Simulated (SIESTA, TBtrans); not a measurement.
## 1 layer of Pb in Ca(111), on the host's in-plane sites: electron transport, first of a series

How does the conductance change along a series of junctions, the first being 1 layer of Pb in Ca(111), on the host's in-plane sites? The current runs along the third cell vector; the first and last atoms are layers of the leads.

Program: SIESTA 5.4.2 and TBtrans 5.4.2. Level of theory: LDA, numerical atomic orbitals (SZP), PseudoDojo norm-conserving files converted to PSML; Green functions with half-infinite leads, in the first sound run; inputs show where later runs differ. Results are calculated unless marked as measured.

Most raw output is cut from this account.

## (1) The starting structure

The cell holds 15 atoms: 14 Ca and 1 Pb. Its edges and angles: a = 3.903 Å, b = 3.903 Å, c = 47.029 Å, α = 90.0°, β = 90.0°, γ = 60.0°. Regions: left electrode layer, 3 atoms (3 Ca); scattering region, 9 atoms (8 Ca and 1 Pb); right electrode layer, 3 atoms (3 Ca). The structure's axis is c.

Coordinates:

```xyz
15
Lattice="3.9032 0.0000 0.0000 1.9516 3.3803 0.0000 0.0000 0.0000 47.0290" Properties=species:S:1:pos:R:3 pbc="T T T"
Ca    0.0000    0.0000    1.5935
Ca    1.9516    1.1268    4.7805
Ca    3.9032    2.2535    7.9674
Ca    0.0000    0.0000   11.1544
Ca    1.9516    1.1268   14.3414
Ca    3.9032    2.2535   17.5284
Pb    0.0000    0.0000   20.3275
Ca    1.9516    1.1268   23.1267
Ca    3.9032    2.2535   26.3137
Ca    0.0000    0.0000   29.5007
Ca    1.9516    1.1268   32.6876
Ca    3.9032    2.2535   35.8746
Ca    0.0000    0.0000   39.0616
Ca    1.9516    1.1268   42.2485
Ca    3.9032    2.2535   45.4355
```

## (2) One principal layer of the lead

First the electrode alone: a periodic run of one principal layer, saved for the self-energies. Its Fermi level is the reference for all that follows.

Input file ELEC.fdf:

```
SystemLabel ELEC
NumberOfAtoms 3
NumberOfSpecies 2
%block ChemicalSpeciesLabel
  1 20 Ca
  2 82 Pb
%endblock ChemicalSpeciesLabel
LatticeConstant 1.0 Ang
%block LatticeVectors
  3.903229 0.000000 0.000000
  1.951615 3.380296 0.000000
  0.000000 0.000000 9.560920
%endblock LatticeVectors
AtomicCoordinatesFormat Ang
%block AtomicCoordinatesAndAtomicSpecies
  0.000000 0.000000 1.593487 1
  1.951615 1.126765 4.780460 1
  3.903229 2.253531 7.967434 1
%endblock AtomicCoordinatesAndAtomicSpecies
XC.Functional LDA
XC.Authors PW92
PAO.BasisSize SZP
PAO.EnergyShift 0.01 Ry
PAO.SplitNorm 0.15
Mesh.Cutoff 300 Ry
ElectronicTemperature 300 K
Spin non-polarized
MaxSCFIterations 200
SCF.MustConverge true
SCF.DM.Tolerance 0.0001
SCF.H.Tolerance 0.001 eV
SCF.Mixer.Method Pulay
SCF.Mixer.Weight 0.05
SCF.Mixer.History 10
WriteMullikenPop 1
%block kgrid.MonkhorstPack
  8 0 0 0.0
  0 8 0 0.0
  0 0 10 0.0
%endblock kgrid.MonkhorstPack
Diag.ParallelOverK true
TS.HS.Save true
```

On the command line:

```console
$ OMP_NUM_THREADS=1 mpirun -n 2 siesta ELEC.fdf > s0.lead.out
```

Elapsed: 3.5 s, on 2 MPI ranks of Arm Neoverse V1, shared host; peak memory 0.36 GiB.

This step gave:

```
free energy                                    : -3152.7680 eV
Fermi energy                                   : -3.107 eV
orbitals                                       : 24
largest coupling past the next principal layer : 0 eV
```

SIESTA lists orbital radii in bohr. The longest on the lead's atoms, 8.35 bohr, is 4.42 Å, so two such orbitals overlap up to 8.83 Å; the nearest atoms of layers two apart are 12.95 Å apart. The projectors of the pseudopotentials let the Hamiltonian reach a little farther than the overlap.

A principal layer may touch only the next one. The stored Hamiltonian has no element past the next layer.

## (3) The junction at zero bias, 15 atoms, case layers 1

This step: LDA, numerical atomic orbitals (SZP), PseudoDojo norm-conserving files converted to PSML; periodic run of the junction (SIESTA 5.4.2).

The junction runs as a periodic cell, and its Hamiltonian is saved for the transmission.

Input file DEV.fdf:

```
SystemLabel DEV
NumberOfAtoms 15
NumberOfSpecies 2
%block ChemicalSpeciesLabel
  1 20 Ca
  2 82 Pb
%endblock ChemicalSpeciesLabel
LatticeConstant 1.0 Ang
%block LatticeVectors
  3.903229 0.000000 0.000000
  1.951615 3.380296 0.000000
  0.000000 0.000000 47.029006
%endblock LatticeVectors
AtomicCoordinatesFormat Ang
%block AtomicCoordinatesAndAtomicSpecies
  0.000000 0.000000 1.593487 1
  1.951615 1.126765 4.780460 1
  3.903229 2.253531 7.967434 1
  0.000000 0.000000 11.154407 1
  1.951615 1.126765 14.341381 1
  3.903229 2.253531 17.528354 1
  0.000000 0.000000 20.327530 2
  1.951615 1.126765 23.126705 1
  3.903229 2.253531 26.313678 1
  0.000000 0.000000 29.500652 1
  1.951615 1.126765 32.687625 1
  3.903229 2.253531 35.874599 1
  0.000000 0.000000 39.061572 1
  1.951615 1.126765 42.248546 1
  3.903229 2.253531 45.435519 1
%endblock AtomicCoordinatesAndAtomicSpecies
XC.Functional LDA
XC.Authors PW92
PAO.BasisSize SZP
PAO.EnergyShift 0.01 Ry
PAO.SplitNorm 0.15
Mesh.Cutoff 300 Ry
ElectronicTemperature 300 K
Spin non-polarized
MaxSCFIterations 200
SCF.MustConverge true
SCF.DM.Tolerance 0.0001
SCF.H.Tolerance 0.001 eV
SCF.Mixer.Method Pulay
SCF.Mixer.Weight 0.05
SCF.Mixer.History 10
WriteMullikenPop 1
%block kgrid.MonkhorstPack
  8 0 0 0.0
  0 8 0 0.0
  0 0 2 0.0
%endblock kgrid.MonkhorstPack
%block TS.Elecs
  Left
  Right
%endblock TS.Elecs
%block TS.Elec.Left
  HS ELEC.TSHS
  chemical-potential Left
  semi-inf-direction -A3
  electrode-position 1
  bulk true
  Eta 0.0001 eV
  Out-of-core true
  tbt.Out-of-core false
%endblock TS.Elec.Left
%block TS.Elec.Right
  HS ELEC.TSHS
  chemical-potential Right
  semi-inf-direction +A3
  electrode-position end -1
  bulk true
  Eta 0.0001 eV
  Out-of-core true
  tbt.Out-of-core false
%endblock TS.Elec.Right
%block TS.ChemPots
  Left
  Right
%endblock TS.ChemPots
%block TS.ChemPot.Left
  mu V/2
  contour.eq
    begin
      C-Left
      T-Left
    end
%endblock TS.ChemPot.Left
%block TS.Contour.C-Left
  part circle
  from -70.0 eV + V/2 to -10 kT + V/2
  points 40
  method g-legendre
%endblock TS.Contour.C-Left
%block TS.Contour.T-Left
  part tail
  from prev to inf
  points 10
  method g-fermi
%endblock TS.Contour.T-Left
%block TS.ChemPot.Right
  mu -V/2
  contour.eq
    begin
      C-Right
      T-Right
    end
%endblock TS.ChemPot.Right
%block TS.Contour.C-Right
  part circle
  from -70.0 eV - V/2 to -10 kT - V/2
  points 40
  method g-legendre
%endblock TS.Contour.C-Right
%block TS.Contour.T-Right
  part tail
  from prev to inf
  points 10
  method g-fermi
%endblock TS.Contour.T-Right
TS.Elecs.Neglect.Principal true
TS.Contours.Eq.Pole 2.5 eV
%block TS.Contours.nEq
  neq
%endblock TS.Contours.nEq
%block TS.Contour.nEq.neq
  part line
  from -|V|/2 - 5 kT to |V|/2 + 5 kT
  delta 0.02 eV
  method mid-rule
%endblock TS.Contour.nEq.neq
Diag.ParallelOverK true
SaveElectrostaticPotential true
DM.UseSaveDM true
SolutionMethod diagon
TS.HS.Save true
```

On the command line:

```console
$ OMP_NUM_THREADS=1 mpirun -n 2 siesta DEV.fdf > s0.scf0.out
```

The job ended after 33 s (2 MPI ranks; peak memory 0.55 GiB).

Numbers from this step:

```
free energy  : -16624.2340 eV
Fermi energy : -3.154 eV
orbitals     : 126
lead step    : -0.006967 eV
```

This run is periodic; the leads' self-energies come in only at the next step. Counted from each run's Fermi level, the end layer's on-site energies lie 0.0070 eV from those of the bulk electrode, a small step on average.

## (4) T(E) at 0 V, 15 atoms, case layers 1

This step: LDA, numerical atomic orbitals (SZP), PseudoDojo norm-conserving files converted to PSML; Hamiltonian of the periodic cell between leads' self-energies (TBtrans 5.4.2).

With the Hamiltonian fixed, the transmission follows on an energy grid along the real axis; no further self-consistency is needed.

Input file TBT.fdf:

```
TS.Voltage 0 eV
TBT.HS DEV.TSHS
%block TBT.k
  14 0 0 0.0
  0 14 0 0.0
  0 0 1 0.0
%endblock TBT.k
%block TBT.Contour.line
  from -1.02 eV to 1.02 eV
  delta 0.04 eV
  method mid-rule
%endblock TBT.Contour.line
TBT.T.Bulk true
TBT.DOS.Gf true
TBT.T.Eig 0
TBT.Elecs.Eta 0.0001 eV
%include DEV.fdf
```

On the command line:

```console
$ OMP_NUM_THREADS=1 mpirun -n 2 tbtrans TBT.fdf > s0.tbt0.out
```

It took 8.3 s on 2 MPI ranks; peak memory 0.17 GiB.

Numbers from this step:

| Quantity | Value |
| --- | --- |
| transmission at the Fermi level | 0.6487 |
| open channels of the lead | 1.260 |
| conductance | 0.6655 G₀ |
| conductance per area | 3.91e14 S/m² |

One spin. Table of transmission by energy, zero at the Fermi level:

energy (eV), transmission and a bar from the least value:
```
   -1.000      0.808 ##############################
   -0.920      0.788 ##########################
   -0.880      0.807 #############################
   -0.800      0.811 ##############################
   -0.720      0.784 ##########################
   -0.640      0.753 #####################
   -0.600      0.710 ##############
   -0.520      0.699 #############
   -0.440      0.766 #######################
   -0.360      0.737 ###################
   -0.320      0.742 ###################
   -0.240      0.717 ###############
   -0.160      0.704 #############
   -0.120      0.698 ############
   -0.040      0.704 #############
    0.000      0.649 #####
    0.040      0.650 #####
    0.120      0.626 #
    0.160      0.617 
    0.240      0.661 #######
    0.320      0.635 ###
    0.360      0.622 #
    0.400      0.680 ##########
    0.440      0.664 #######
    0.520      0.737 ###################
    0.600      0.754 #####################
    0.640      0.735 ##################
    0.720      0.667 ########
    0.800      0.704 #############
    0.880      0.759 ######################
    0.920      0.786 ##########################
    0.960      0.793 ###########################
    1.000      0.783 ##########################
```

At the mean Fermi level; k in fractions of b1, b2. Transmission by k, the first 40 of 100 rows:

```
      k1         k2    weight        t
 -0.4286  -5.31e-18    0.0102    0.825
 -0.3571  -1.86e-17    0.0102    0.679
 -0.2857  -1.77e-17    0.0102  4.51e-8
 -0.2143  -2.65e-18    0.0102   0.9997
 -0.1429  -8.85e-18    0.0102   0.9579
-0.07143  -4.42e-18    0.0102   0.9483
       0          0  0.005102   0.9518
     0.5   1.34e-17  0.005102   0.8899
 -0.4286    0.07143    0.0102   0.9559
 -0.3571    0.07143    0.0102   0.6453
 -0.2857    0.07143    0.0102   0.5721
 -0.2143    0.07143    0.0102  0.03228
 -0.1429    0.07143    0.0102   0.9828
-0.07143    0.07143    0.0102   0.9527
       0    0.07143    0.0102   0.9483
 0.07143    0.07143    0.0102   0.9483
  0.1429    0.07143    0.0102   0.9527
  0.2143    0.07143    0.0102   0.9828
  0.2857    0.07143    0.0102  0.03229
  0.3571    0.07143    0.0102    0.572
  0.4286    0.07143    0.0102   0.6453
     0.5    0.07143    0.0102   0.9559
 -0.4286     0.1429    0.0102    1.034
 -0.3571     0.1429    0.0102   0.7852
 -0.2857     0.1429    0.0102   0.7308
 -0.2143     0.1429    0.0102   0.1389
 -0.1429     0.1429    0.0102   0.7828
-0.07143     0.1429    0.0102   0.9828
       0     0.1429    0.0102   0.9579
 0.07143     0.1429    0.0102   0.9527
  0.1429     0.1429    0.0102   0.9579
  0.2143     0.1429    0.0102   0.9828
  0.2857     0.1429    0.0102   0.7828
  0.3571     0.1429    0.0102   0.1389
  0.4286     0.1429    0.0102   0.7308
     0.5     0.1429    0.0102   0.7852
 -0.4286     0.2143    0.0102   0.6341
 -0.3571     0.2143    0.0102   0.6341
 -0.2857     0.2143    0.0102   0.2645
 -0.2143     0.2143    0.0102   0.7201
```

Mulliken DOS an atom, one spin over height of the atomic layer and energy from the Fermi level.

Ten even steps from '_' (0.194 states/eV) to '@' (0.479 states/eV), each cell a mean:
```
--==::++::==--==--
++**--##--**++%%##
++++::@@::++==++**
++++..**..++==--++
++++__..__++==--++
==++______++====++
++++..__..==++====
++==..__..==**##==
++==..__..==++##**
::==......==::====
--==::##::==------
==++--**::++==----
++++..__..++++--==
==++..--..++++====
--==..++..======--
--==..--..====--::
====..++..==++++--
----..**..--==++--
::--__==__--::--..
::--__::__--::----
..::__::__--....::
..::__--__::::____
```
Columns: height of the atomic layer (Å) from 11.2 to 35.9 (not evenly spaced); rows upwards: energy from the Fermi level (eV) from -1 to 1.

One spin. Table of open channels of the lead by energy, zero at the Fermi level:

energy (eV), open channels of the lead and a bar from the least value:
```
   -1.000       1.01 ######
   -0.920       0.98 ###
   -0.880       1.02 ######
   -0.800       0.95 
   -0.720       1.05 #########
   -0.640       1.14 ##################
   -0.600       1.08 ############
   -0.520       1.08 ############
   -0.440       1.11 ###############
   -0.360       1.08 ############
   -0.320       1.14 ##################
   -0.240       1.11 ###############
   -0.160       1.17 #####################
   -0.120       1.14 ##################
   -0.040       1.20 ########################
    0.000       1.26 ##############################
    0.040       1.20 ########################
    0.120       1.18 ######################
    0.160       1.09 #############
    0.240       1.09 ##############
    0.320       1.06 ##########
    0.360       1.12 ################
    0.440       1.09 #############
    0.520       1.09 #############
    0.600       1.06 ##########
    0.640       1.06 ##########
    0.720       1.06 ##########
    0.800       1.03 #######
    0.880       1.15 ###################
    0.920       1.09 #############
    1.000       1.09 #############
```

One spin; device region. Table of density of states, device by energy, zero at the Fermi level; read off at these points:

```
energy (eV)  density of states, device (states/eV)
     -1.000                                   2.20
     -0.960                                   2.15
     -0.880                                   2.16
     -0.840                                   2.43
     -0.800                                   2.30
     -0.720                                   2.33
     -0.680                                   2.35
     -0.640                                   2.76
     -0.560                                   2.61
     -0.520                                   2.91
     -0.440                                   2.61
     -0.400                                   2.53
     -0.360                                   2.65
     -0.280                                   2.75
     -0.240                                   2.68
     -0.200                                   2.88
     -0.120                                   2.66
     -0.080                                   2.64
     -0.040                                   2.70
      0.000                                   3.48
      0.040                                   2.56
      0.080                                   2.54
      0.120                                   2.54
      0.200                                   2.90
      0.240                                   2.75
      0.280                                   2.72
      0.360                                   2.87
      0.400                                   2.85
      0.440                                   2.59
      0.520                                   2.81
      0.560                                   2.64
      0.640                                   2.65
      0.680                                   2.71
      0.720                                   2.99
      0.760                                   3.09
      0.800                                   2.93
      0.840                                   3.70
      0.880                                   3.30
      0.960                                   2.70
      1.000                                   2.65
```

The conductance is 0.666 G0. By hand: With G0 = 2e²/h = 77.48 µS, G = 0.666 × 77.48 µS = 51.6 µS, a resistance of 19.4 kΩ a cell. Per area that is a resistance of 0.00256 Ω µm², or 1.16 fΩ m² once the contact resistance of the lead's 1.218 channels (thermal mean) is taken off.

## (5) The junction at zero bias, 15 atoms, case layers 2

This step: LDA, numerical atomic orbitals (SZP), PseudoDojo norm-conserving files converted to PSML; periodic run of the junction (SIESTA 5.4.2).

System of this step: 2 layers of Pb in Ca(111), on the host's in-plane sites. The cell holds 15 atoms: 13 Ca and 2 Pb. Cell: a = 3.903 Å, b = 3.903 Å, c = 46.253 Å, α = 90.0°, β = 90.0°, γ = 60.0°. Regions: left electrode layer, 3 atoms (3 Ca); scattering region, 9 atoms (7 Ca and 2 Pb); right electrode layer, 3 atoms (3 Ca). The structure's axis is c.

Changed here: layers 2.

Edit DEV.fdf of step 3 so:

```diff
@@ -11,3 +11,3 @@
   1.951615 3.380296 0.000000
-  0.000000 0.000000 47.029006
+  0.000000 0.000000 46.253410
 %endblock LatticeVectors
@@ -22,10 +22,10 @@
   0.000000 0.000000 20.327530 2
-  1.951615 1.126765 23.126705 1
-  3.903229 2.253531 26.313678 1
-  0.000000 0.000000 29.500652 1
-  1.951615 1.126765 32.687625 1
-  3.903229 2.253531 35.874599 1
-  0.000000 0.000000 39.061572 1
-  1.951615 1.126765 42.248546 1
-  3.903229 2.253531 45.435519 1
+  1.951615 1.126765 22.738907 2
+  3.903229 2.253531 25.538082 1
+  0.000000 0.000000 28.725056 1
+  1.951615 1.126765 31.912029 1
+  3.903229 2.253531 35.099003 1
+  0.000000 0.000000 38.285976 1
+  1.951615 1.126765 41.472950 1
+  3.903229 2.253531 44.659923 1
 %endblock AtomicCoordinatesAndAtomicSpecies
```

On the command line:

```console
$ OMP_NUM_THREADS=1 mpirun -n 2 siesta DEV.fdf > s1.scf0.out
```

The job ended after 31 s (2 MPI ranks; peak memory 0.54 GiB).

Counted from each run's Fermi level, the end layer's on-site energies lie 0.0054 eV from those of the bulk electrode, a small step on average.

## (6) Transmission at zero bias, 15 atoms, case layers 2

This step: LDA, numerical atomic orbitals (SZP), PseudoDojo norm-conserving files converted to PSML; Hamiltonian of the periodic cell between leads' self-energies (TBtrans 5.4.2).

TBT.fdf is that of step 4.

On the command line:

```console
$ OMP_NUM_THREADS=1 mpirun -n 2 tbtrans TBT.fdf > s1.tbt0.out
```

The job ended after 8.8 s (2 MPI ranks; peak memory 0.18 GiB).

One spin. Table of transmission by energy, zero at the Fermi level:

energy (eV), transmission and a bar from the least value:
```
   -1.000      0.641 ######
   -0.920      0.620 ###
   -0.880      0.650 #######
   -0.800      0.598 
   -0.720      0.642 ######
   -0.640      0.663 #########
   -0.600      0.665 ##########
   -0.520      0.701 ###############
   -0.440      0.739 ####################
   -0.360      0.753 ######################
   -0.320      0.750 ######################
   -0.240      0.758 #######################
   -0.160      0.750 ######################
   -0.120      0.748 #####################
   -0.040      0.761 #######################
    0.000      0.810 ##############################
    0.040      0.799 ############################
    0.120      0.755 ######################
    0.160      0.661 #########
    0.240      0.637 ######
    0.320      0.652 ########
    0.360      0.644 ######
    0.440      0.710 ################
    0.520      0.746 #####################
    0.600      0.731 ###################
    0.640      0.722 ##################
    0.720      0.711 ################
    0.760      0.756 ######################
    0.800      0.710 ################
    0.880      0.709 ################
    0.920      0.720 #################
    1.000      0.737 ####################
```

The conductance is 0.788 G0, 18 % over that of the case layers 1. Per area that is a resistance of 0.00216 Ω µm², or 0.764 fΩ m² once the contact resistance of the lead's 1.218 channels (thermal mean) is taken off.

## (7) The junction at zero bias, 15 atoms, case layers 3

This step: LDA, numerical atomic orbitals (SZP), PseudoDojo norm-conserving files converted to PSML; periodic run of the junction (SIESTA 5.4.2).

System of this step: 3 layers of Pb in Ca(111), on the host's in-plane sites. The cell holds 15 atoms: 12 Ca and 3 Pb. Its edges and angles: a = 3.903 Å, b = 3.903 Å, c = 45.478 Å, α = 90.0°, β = 90.0°, γ = 60.0°. Regions: left electrode layer, 3 atoms (3 Ca); scattering region, 9 atoms (6 Ca and 3 Pb); right electrode layer, 3 atoms (3 Ca). The structure's axis is c.

Changed here: layers 3.

Edit DEV.fdf of step 5 so:

```diff
@@ -11,3 +11,3 @@
   1.951615 3.380296 0.000000
-  0.000000 0.000000 46.253410
+  0.000000 0.000000 45.477814
 %endblock LatticeVectors
@@ -23,9 +23,9 @@
   1.951615 1.126765 22.738907 2
-  3.903229 2.253531 25.538082 1
-  0.000000 0.000000 28.725056 1
-  1.951615 1.126765 31.912029 1
-  3.903229 2.253531 35.099003 1
-  0.000000 0.000000 38.285976 1
-  1.951615 1.126765 41.472950 1
-  3.903229 2.253531 44.659923 1
+  3.903229 2.253531 25.150284 2
+  0.000000 0.000000 27.949460 1
+  1.951615 1.126765 31.136433 1
+  3.903229 2.253531 34.323407 1
+  0.000000 0.000000 37.510380 1
+  1.951615 1.126765 40.697354 1
+  3.903229 2.253531 43.884327 1
 %endblock AtomicCoordinatesAndAtomicSpecies
```

On the command line:

```console
$ OMP_NUM_THREADS=1 mpirun -n 2 siesta DEV.fdf > s2.scf0.out
```

Run time: 33 s. Hardware: 2 MPI ranks; peak memory 0.56 GiB.

Counted from each run's Fermi level, the end layer's on-site energies lie 0.0052 eV from those of the bulk electrode, a small step on average.

[end of part 1 of 3]

[Logs are printed without paths, hosts, clocks, repeated set-up lines and the standing remarks that a program may print on its own settings, such as how far it seeks lower states.]

[Hosts, paths, dates, database ids (printed as entryN), source tags and the programs' standing remarks are cut or masked in the printed files.]
